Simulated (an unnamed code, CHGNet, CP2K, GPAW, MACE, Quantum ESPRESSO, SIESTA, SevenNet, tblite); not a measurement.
# CP2K runs on the unslipped end of a generalised stacking fault on (110) of a KCl-RbCl solid solution (80 atoms), part 2 of 2

Aim: run the unslipped end of a generalised stacking fault on (110) of a KCl-RbCl solid solution (80 atoms) in CP2K and see how near its forces come to a plane-wave reference.

Program: CP2K 2026.2; the method stands at each step. Banners, paths, timers and routine set-up lines are dropped from the logs unmarked, and long logs keep their key lines alone; longer cuts are marked.

So far. Step 2 (PBE, DZVP-MOLOPT-SR, 600/50 Ry, diagonalisation): Forces lie 8.2 % from the reference's. Step 3 (PBE, TZV2P-UZH, 600/50 Ry, diagonalisation): Against the first run (8.2 %), the force difference from the reference is 6.7 %, with 2080 basis functions against 1080; this set comes with other potentials too, so the change isn't the basis's alone.

## 4. PBE, DZVP-MOLOPT-SR, 300/50 Ry, diagonalisation

Method: Kohn-Sham DFT, PBE, GTH-PBE pseudopotentials, Gaussian and plane waves, DZVP-MOLOPT-SR-GTH, diagonalisation.

input.inp reads:

```
&GLOBAL
  PROJECT cell
  RUN_TYPE ENERGY_FORCE
  PRINT_LEVEL LOW
&END GLOBAL
&FORCE_EVAL
  METHOD QS
  STRESS_TENSOR ANALYTICAL
  &DFT
    BASIS_SET_FILE_NAME BASIS_MOLOPT
    POTENTIAL_FILE_NAME GTH_POTENTIALS
    &MGRID
      CUTOFF 300
      REL_CUTOFF 50
    &END MGRID
    &QS
      EPS_DEFAULT 1.0E-12
    &END QS
    &SCF
      SCF_GUESS ATOMIC
      EPS_SCF 1.0E-06
      MAX_SCF 200
      ADDED_MOS 52
      &DIAGONALIZATION
        ALGORITHM STANDARD
      &END DIAGONALIZATION
      &SMEAR ON
        METHOD FERMI_DIRAC
        ELECTRONIC_TEMPERATURE [K] 580
      &END SMEAR
      &MIXING
        METHOD BROYDEN_MIXING
        ALPHA 0.15
        NBROYDEN 8
      &END MIXING
      &PRINT
        &RESTART OFF
        &END RESTART
      &END PRINT
    &END SCF
    &XC
      &XC_FUNCTIONAL PBE
      &END XC_FUNCTIONAL
    &END XC
    &PRINT
      &MULLIKEN ON
      &END MULLIKEN
      &HIRSHFELD ON
        SHAPE_FUNCTION DENSITY
      &END HIRSHFELD
      &MO ON
        EIGENVALUES T
        OCCUPATION_NUMBERS T
        MO_INDEX_RANGE 309 332
        &EACH
          QS_SCF 0
        &END EACH
        ADD_LAST NUMERIC
      &END MO
    &END PRINT
  &END DFT
  &SUBSYS
    &CELL
      A 7.33940 0.00000 0.00000
      B 0.00000 10.37948 0.00000
      C 0.00000 0.00000 26.04870
    &END CELL
    &COORD
      SCALED
[... 80 atom lines left out: the same atoms as in the first run ...]
    &END COORD
    &KIND Rb
      BASIS_SET DZVP-MOLOPT-SR-GTH-q9
      POTENTIAL GTH-PBE-q9
    &END KIND
    &KIND Cl
      BASIS_SET DZVP-MOLOPT-SR-GTH-q7
      POTENTIAL GTH-PBE-q7
    &END KIND
    &KIND K
      BASIS_SET DZVP-MOLOPT-SR-GTH-q9
      POTENTIAL GTH-PBE-q9
    &END KIND
  &END SUBSYS
  &PRINT
    &FORCES ON
    &END FORCES
    &STRESS_TENSOR ON
    &END STRESS_TENSOR
  &END PRINT
&END FORCE_EVAL
```

Command:

```bash
$ OMP_NUM_THREADS=2 cp2k.psmp -i input.inp > output.txt
```

Numbers of over 12 decimals in the logs are rounded to 6 here.

What it wrote:

```text
CP2K| version string:                                       CP2K version 2026.2
 CP2K| Input file name                                                 input.inp
 GLOBAL| Basis set file name                                        BASIS_MOLOPT
 GLOBAL| Potential file name                                      GTH_POTENTIALS
 GLOBAL| Run type                                                   ENERGY_FORCE
 GLOBAL| Total number of message passing processes                             1
 GLOBAL| Number of threads for this process                                    2
[... lines left out ...]
                        Smear method:                                FERMI_DIRAC
[... lines left out ...]
 Number of electrons:                                                        640
[... lines left out ...]
  Step     Update method    Convergence         Total energy    Change
[... lines left out ...]
  *** SCF run converged in    21 steps ***
[... lines left out ...]
  Fermi energy:                                                 0.236228
  Total energy:                                             -1680.310466
  Total energy (extrapolated to T->0):                      -1680.310466
[... lines left out ...]
 MO| E(Fermi):            0.236228 a.u.          6.428085 eV
[... lines left out ...]
     80       Cl     2       7.000          7.241                        -0.241
  Total Charge                                                            0.000
 !-----------------------------------------------------------------------------!
 ENERGY| Total FORCE_EVAL ( QS ) energy [hartree]          -1680.310474
 FORCES| Atomic forces [hartree/bohr]
 FORCES|   Atom     x               y               z               |f|
 FORCES|      1 -4.17450756E-03 -1.08865438E-03  2.45258574E-03   4.96254557E-03
 FORCES|      2 -1.53655791E-03 -3.99866050E-03 -1.40574586E-03   4.50848283E-03
 FORCES|      3  2.52921246E-03 -3.75189610E-04  1.86620032E-03   3.16549941E-03
[...]
FORCES|     79 -3.54220935E-03  4.92217488E-04  1.24379409E-03   3.78636355E-03
 FORCES|     80 -4.23081116E-05 -1.22850848E-03  8.32290350E-03   8.41318879E-03
 FORCES| Sum     8.78733323E-05 -3.66942268E-05  3.98722201E-04
 FORCES| Total atomic force                                       4.09936071E-04
 STRESS| Analytical stress tensor [bar]
 STRESS|                        x                   y                   z
 STRESS|      x        7.45816111228E+04   4.05939414707E+01   2.41271675793E+02
 STRESS|      y        4.05939414707E+01   5.11868442806E+04  -8.95167475387E+01
 STRESS|      z        2.41271675793E+02  -8.95167475387E+01   4.71427235201E+04
 STRESS| 1/3 Trace                                             5.76370596412E+04
```

Compared with the plane-wave run:

```yaml
r_m_s_force_component: 0.1426 eV/Å
r_m_s_difference_of_force_components: 10.98 meV/Å
longest_difference_of_force_vectors: 39.07 meV/Å
force_difference_over_r_m_s_force: 8.315 %
slope_of_forces_against_the_reference_s: 1.079
correlation_of_force_components: 0.9997
spacing_of_highest_filled_and_lowest_empty_level: 5.515 eV
gap_difference: 0.0081 eV
pressure: 5.764 GPa
pressure_difference: 0.2663 GPa
energy_less_the_same_level_run_s: -0.0083 meV/atom
r_m_s_force_difference_from_the_same_level_run: 1.277 meV/Å
```

This is a coarse setting, run to see what it loses.

Against the first run (8.2 %), the force difference from the reference is 8.3 %: the change moves forces by 1.3 meV/Å r.m.s., so most of the difference comes from elsewhere.

## 5. PBE, DZVP-MOLOPT-SR, 420/50 Ry, diagonalisation

Method: Kohn-Sham DFT, PBE, GTH-PBE pseudopotentials, Gaussian and plane waves, DZVP-MOLOPT-SR-GTH, diagonalisation.

Edit input.inp of step 4 so:

```diff
@@ -12,3 +12,3 @@
     &MGRID
-      CUTOFF 300
+      CUTOFF 420
       REL_CUTOFF 50
@@ -67,6 +67,6 @@
     &END CELL
-    &COORD
-      SCALED
-[... 80 atom lines left out: the same atoms as in the first run ...]
-    &END COORD
+    &TOPOLOGY
+      COORD_FILE_NAME structure.xyz
+      COORD_FILE_FORMAT XYZ
+    &END TOPOLOGY
     &KIND Rb
```

structure.xyz reads:

```xyz
80

[... 80 atom lines left out: the same atoms as in the first run ...]
```

What it wrote:

```text
CP2K| version string:                                       CP2K version 2026.2
 CP2K| Input file name                                                 input.inp
 GLOBAL| Basis set file name                                        BASIS_MOLOPT
 GLOBAL| Potential file name                                      GTH_POTENTIALS
[... lines left out ...]
 Number of electrons:                                                        640
[... lines left out ...]
  Step     Update method    Convergence         Total energy    Change
[... lines left out ...]
  *** SCF run converged in    21 steps ***
[... lines left out ...]
  Fermi energy:                                                 0.236228
  Total energy:                                             -1680.310456
  Total energy (extrapolated to T->0):                      -1680.310456
[... lines left out ...]
 MO| E(Fermi):            0.236228 a.u.          6.428087 eV
[... lines left out ...]
 ENERGY| Total FORCE_EVAL ( QS ) energy [hartree]          -1680.310464
[... lines left out ...]
 FORCES|      1 -4.25282426E-03 -1.05507238E-03  2.38779905E-03   4.99011785E-03
 FORCES|      2 -1.53808617E-03 -3.99909905E-03 -1.40539521E-03   4.50928353E-03
 FORCES|      3  2.49794153E-03 -3.68957912E-04  1.88730558E-03   3.15242196E-03
[...]
FORCES|     79 -3.52283457E-03  4.59404420E-04  1.15739024E-03   3.73643787E-03
 FORCES|     80 -4.28671832E-05 -1.22895028E-03  8.32462892E-03   8.41496304E-03
 FORCES| Sum    -6.05052190E-05 -7.57701288E-05 -3.79919937E-05
 FORCES| Total atomic force                                       1.04141181E-04
 STRESS| Analytical stress tensor [bar]
 STRESS|                        x                   y                   z
 STRESS|      x        7.45793864373E+04   4.05397476466E+01   2.41105772780E+02
 STRESS|      y        4.05397476466E+01   5.11872136616E+04  -8.96190124790E+01
 STRESS|      z        2.41105772780E+02  -8.96190124790E+01   4.71407020845E+04
 STRESS| 1/3 Trace                                             5.76357673945E+04
```

Compared with the plane-wave run:

* r.m.s. force component: 0.1425 eV/Å
* r.m.s. difference of force components: 10.83 meV/Å
* longest difference of force vectors: 37.88 meV/Å
* force difference over r.m.s. force: 8.2 %
* slope of forces against the reference's: 1.078
* correlation of force components: 0.9998
* gap (highest filled to lowest empty level): 5.515 eV
* gap difference: 0.0081 eV
* pressure: 5.764 GPa
* pressure difference: 0.2662 GPa
* energy less the same-level run's: -0.005 meV/atom
* r.m.s. force difference from the same-level run: 0.63 meV/Å

Against the first run (8.2 %), the force difference from the reference is 8.2 %: the change moves forces by 0.63 meV/Å r.m.s., so most of the difference comes from elsewhere.

## 6. PBE+D3, DZVP-MOLOPT-SR, 600/50 Ry, diagonalisation

Method: Kohn-Sham DFT, PBE+D3, GTH-PBE pseudopotentials, Gaussian and plane waves, DZVP-MOLOPT-SR-GTH, diagonalisation.

Edit input.inp of step 5 so:

```diff
@@ -12,4 +12,5 @@
     &MGRID
-      CUTOFF 420
+      CUTOFF 600
       REL_CUTOFF 50
+      NGRIDS 5
     &END MGRID
@@ -43,2 +44,10 @@
       &END XC_FUNCTIONAL
+      &VDW_POTENTIAL
+        POTENTIAL_TYPE PAIR_POTENTIAL
+        &PAIR_POTENTIAL
+          TYPE DFTD3
+          PARAMETER_FILE_NAME dftd3.dat
+          REFERENCE_FUNCTIONAL PBE
+        &END PAIR_POTENTIAL
+      &END VDW_POTENTIAL
     &END XC
@@ -67,6 +76,29 @@
     &END CELL
-    &TOPOLOGY
-      COORD_FILE_NAME structure.xyz
-      COORD_FILE_FORMAT XYZ
-    &END TOPOLOGY
+    &COORD
+      Rb 0.06539 0.01495 25.92497
+      Cl 1.83698 0.02439 2.56111
+      K 3.64687 0.02429 25.89814
+      Cl 5.53552 10.36869 2.61112
+      K 7.32112 5.20323 25.90726
+      Cl 1.79133 5.16109 2.55303
+      K 3.57267 5.19317 25.93018
+      Cl 5.51827 5.15891 2.57543
+      K 7.33089 2.57619 2.55355
+      Cl 1.87720 2.57037 5.18812
+      Rb 3.68276 2.58792 2.62701
+      Cl 5.50374 2.54619 5.15165
+      K 7.30674 10.36796 5.17327
+      Cl 1.82964 0.05387 7.74402
+      Rb 3.69091 0.01505 5.20609
+      Cl 5.47637 10.37242 7.77788
+      K 0.01945 7.74548 2.66504
+      Cl 1.81210 7.80402 5.21886
+      K 3.67374 7.85758 2.59002
+      Cl 5.53405 7.82685 5.19776
+[... 56 atom lines left out ...]
+      K 7.31063 7.79893 23.32791
+      Cl 1.84006 7.80537 25.92653
+      Rb 3.71175 7.76053 23.31489
+      Cl 5.51204 7.77298 25.86454
+    &END COORD
     &KIND Rb
```

What it wrote:

```text
CP2K| version string:                                       CP2K version 2026.2
 CP2K| Input file name                                                 input.inp
 GLOBAL| Basis set file name                                        BASIS_MOLOPT
 GLOBAL| Potential file name                                      GTH_POTENTIALS
 GLOBAL| Run type                                                   ENERGY_FORCE
 GLOBAL| Total number of message passing processes                             1
 GLOBAL| Number of threads for this process                                    2
 TOTAL NUMBERS AND MAXIMUM NUMBERS
  Total number of            - Atomic kinds:                                   3
                             - Atoms:                                         80
[... lines left out ...]
                        Smear method:                                FERMI_DIRAC
[... lines left out ...]
 Number of electrons:                                                        640
[... lines left out ...]
  Step     Update method    Convergence         Total energy    Change
[... lines left out ...]
  *** SCF run converged in    21 steps ***
[... lines left out ...]
  Fermi energy:                                                 0.236228
  Total energy:                                             -1680.996836
  Total energy (extrapolated to T->0):                      -1680.996836
[... lines left out ...]
 MO| E(Fermi):            0.236228 a.u.          6.428086 eV
[... lines left out ...]
 !-----------------------------------------------------------------------------!
 !-----------------------------------------------------------------------------!
                           Hirshfeld Charges
  #Atom  Element  Kind  Ref Charge     Population                    Net charge
      1       Rb     1       9.000          8.753                         0.247
      2       Cl     2       7.000          7.234                        -0.234
      3       K      3       9.000          8.762                         0.238
[...]
79       Rb     1       9.000          8.762                         0.238
     80       Cl     2       7.000          7.241                        -0.241
  Total Charge                                                            0.000
 !-----------------------------------------------------------------------------!
 ENERGY| Total FORCE_EVAL ( QS ) energy [hartree]          -1680.996844
 FORCES| Atomic forces [hartree/bohr]
 FORCES|   Atom     x               y               z               |f|
 FORCES|      1 -4.10212184E-03 -9.03348954E-04  2.33560998E-03   4.80609165E-03
 FORCES|      2 -1.51670223E-03 -3.95502363E-03 -1.41536203E-03   4.46607738E-03
 FORCES|      3  2.42005380E-03 -3.09655652E-04  1.74497691E-03   2.99958188E-03
[...]
FORCES|     79 -3.34951204E-03  5.05738778E-04  1.10900157E-03   3.56439154E-03
 FORCES|     80  8.98973265E-06 -1.29702582E-03  8.26025871E-03   8.36147300E-03
 FORCES| Sum    -1.26083709E-05 -2.42576398E-06 -3.50362859E-06
 FORCES| Total atomic force                                       1.33090481E-05
 STRESS| Analytical stress tensor [bar]
 STRESS|                        x                   y                   z
 STRESS|      x        6.91261079860E+04   3.92453869358E+01   2.25631182662E+02
 STRESS|      y        3.92453869358E+01   4.57004145587E+04  -5.40669748067E+01
 STRESS|      z        2.25631182662E+02  -5.40669748067E+01   4.17906313561E+04
 STRESS| 1/3 Trace                                             5.22057179669E+04
```

Compared with the plane-wave run:

```
r.m.s. force component                           : 0.1396 eV/Å
r.m.s. difference of force components            : 9.012 meV/Å
longest difference of force vectors              : 33.52 meV/Å
force difference over r.m.s. force               : 6.821 %
slope of forces against the reference's          : 1.056
correlation of force components                  : 0.9993
gap (highest filled to lowest empty level) : 5.515 eV
gap difference                                   : 0.0081 eV
pressure                                         : 5.221 GPa
pressure difference                              : -0.2768 GPa
```

Against the first run (8.2 %), the force difference from the reference is 6.8 %; another functional landing nearer a PBE reference means that errors partly cancel.

## 7. The ladder

Differences are against the plane-wave reference, forces as r.m.s. over components; share is that over the reference's r.m.s. force, slope the least-squares factor from reference forces to these. Total energies of different programs have different zeros and aren't compared.

| run | Δ force, r.m.s. (meV/Å) | share (%) | slope | Δ pressure (GPa) | Δ gap (eV) | cores |
| --- | --- | --- | --- | --- | --- | --- |
| reference | - | - | - | - | - | 4 |
| CP2K PBE, DZVP-MOLOPT-SR, 600/50 Ry, diagonalisation | 10.8 | 8.21 | 1.079 | 0.266 | 0.0081 | 2 |
| CP2K PBE, TZV2P-UZH, 600/50 Ry, diagonalisation | 8.85 | 6.70 | 1.059 | 0.175 | -0.0161 | 2 |
| CP2K PBE, DZVP-MOLOPT-SR, 300/50 Ry, diagonalisation (coarse) | 11.0 | 8.31 | 1.079 | 0.266 | 0.0081 | 2 |
| CP2K PBE, DZVP-MOLOPT-SR, 420/50 Ry, diagonalisation (coarse) | 10.8 | 8.20 | 1.078 | 0.266 | 0.0081 | 2 |
| CP2K PBE+D3, DZVP-MOLOPT-SR, 600/50 Ry, diagonalisation | 9.01 | 6.82 | 1.056 | -0.277 | 0.0081 | 2 |

Rows marked coarse were listed beforehand as settings not expected to be converged; some can still land near the reference.

Mean charges by element (e), by run and scheme:

| run | scheme | Rb | Cl | K |
| --- | --- | --- | --- | --- |
| reference | Löwdin | +0.82 | -0.72 | +0.77 |
| CP2K PBE, DZVP-MOLOPT-SR, 600/50 Ry, diagonalisation | Mulliken | +0.47 | -0.52 | +0.55 |
| CP2K PBE, DZVP-MOLOPT-SR, 600/50 Ry, diagonalisation | Hirshfeld | +0.24 | -0.23 | +0.23 |
| CP2K PBE, TZV2P-UZH, 600/50 Ry, diagonalisation | Mulliken | +0.65 | -0.77 | +0.82 |
| CP2K PBE, TZV2P-UZH, 600/50 Ry, diagonalisation | Hirshfeld | +0.25 | -0.24 | +0.24 |
| CP2K PBE, DZVP-MOLOPT-SR, 420/50 Ry, diagonalisation | Mulliken | +0.47 | -0.52 | +0.55 |
| CP2K PBE, DZVP-MOLOPT-SR, 420/50 Ry, diagonalisation | Hirshfeld | +0.24 | -0.23 | +0.23 |
| CP2K PBE+D3, DZVP-MOLOPT-SR, 600/50 Ry, diagonalisation | Mulliken | +0.47 | -0.52 | +0.55 |
| CP2K PBE+D3, DZVP-MOLOPT-SR, 600/50 Ry, diagonalisation | Hirshfeld | +0.24 | -0.23 | +0.23 |

The reference's Löwdin charges lack the electrons that the projection spills, 0.034 e an atom on average.

Within one program, basis, potentials and functional, energies share a zero. Each run against its twin at the usual cutoff or grid and solver:

| run | twin | Δ energy (meV/atom) | Δ force, r.m.s. (meV/Å) |
| --- | --- | --- | --- |
| CP2K PBE, DZVP-MOLOPT-SR, 300/50 Ry, diagonalisation | DZVP-MOLOPT-SR, 600/50 Ry, diagonalisation | -0.0083 | 1.28 |
| CP2K PBE, DZVP-MOLOPT-SR, 420/50 Ry, diagonalisation | DZVP-MOLOPT-SR, 600/50 Ry, diagonalisation | -0.005 | 0.63 |

## 8. What came out

- nearest in forces: CP2K PBE, TZV2P-UZH, 600/50 Ry, diagonalisation, 6.7 %

The PBE runs in local orbitals, coarse settings apart, differ by 6.7 % (CP2K PBE, TZV2P-UZH, 600/50 Ry, diagonalisation) to 8.2 % (CP2K PBE, DZVP-MOLOPT-SR, 600/50 Ry, diagonalisation); basis, grid and potentials can all enter. Rows with another functional or a dispersion term differ by 6.8 % (CP2K PBE+D3, DZVP-MOLOPT-SR, 600/50 Ry, diagonalisation), which mixes the change of model with differences of basis and potentials. Runs with settings chosen to be coarse differ by 8.2 % (CP2K PBE, DZVP-MOLOPT-SR, 420/50 Ry, diagonalisation) to 8.3 % (CP2K PBE, DZVP-MOLOPT-SR, 300/50 Ry, diagonalisation), their programs' other errors included. At the same functional, gaps differ from the reference's 5.51 eV by between -0.02 and +0.01 eV. These are spacings on the run's k-points, which needn't hold the band edges. Charges hang on scheme and program or settings: among these rows the mean for K runs from +0.23 to +0.82 e. The host structure and its lattice constant were typed by rule, without a check against the phase diagram. The reference's pressure of 5.5 GPa says that the cell would expand at this level of theory. The electronic-structure runs sample only Γ, in a cell whose shortest periodic width is 7 Å.

[Also dropped from logs without a mark: logging warnings of Python, and SIESTA's first energy breakdown and zero terms.]

[Logs are printed without paths, hosts, clocks, repeated set-up lines and the standing remarks that a program may print on its own settings, such as how far it seeks lower states.]

[Hosts, paths, dates, database ids (printed as entryN), source tags and the programs' standing remarks are cut or masked in the printed files.]

[This study's Quantum ESPRESSO runs used version 7.5.]
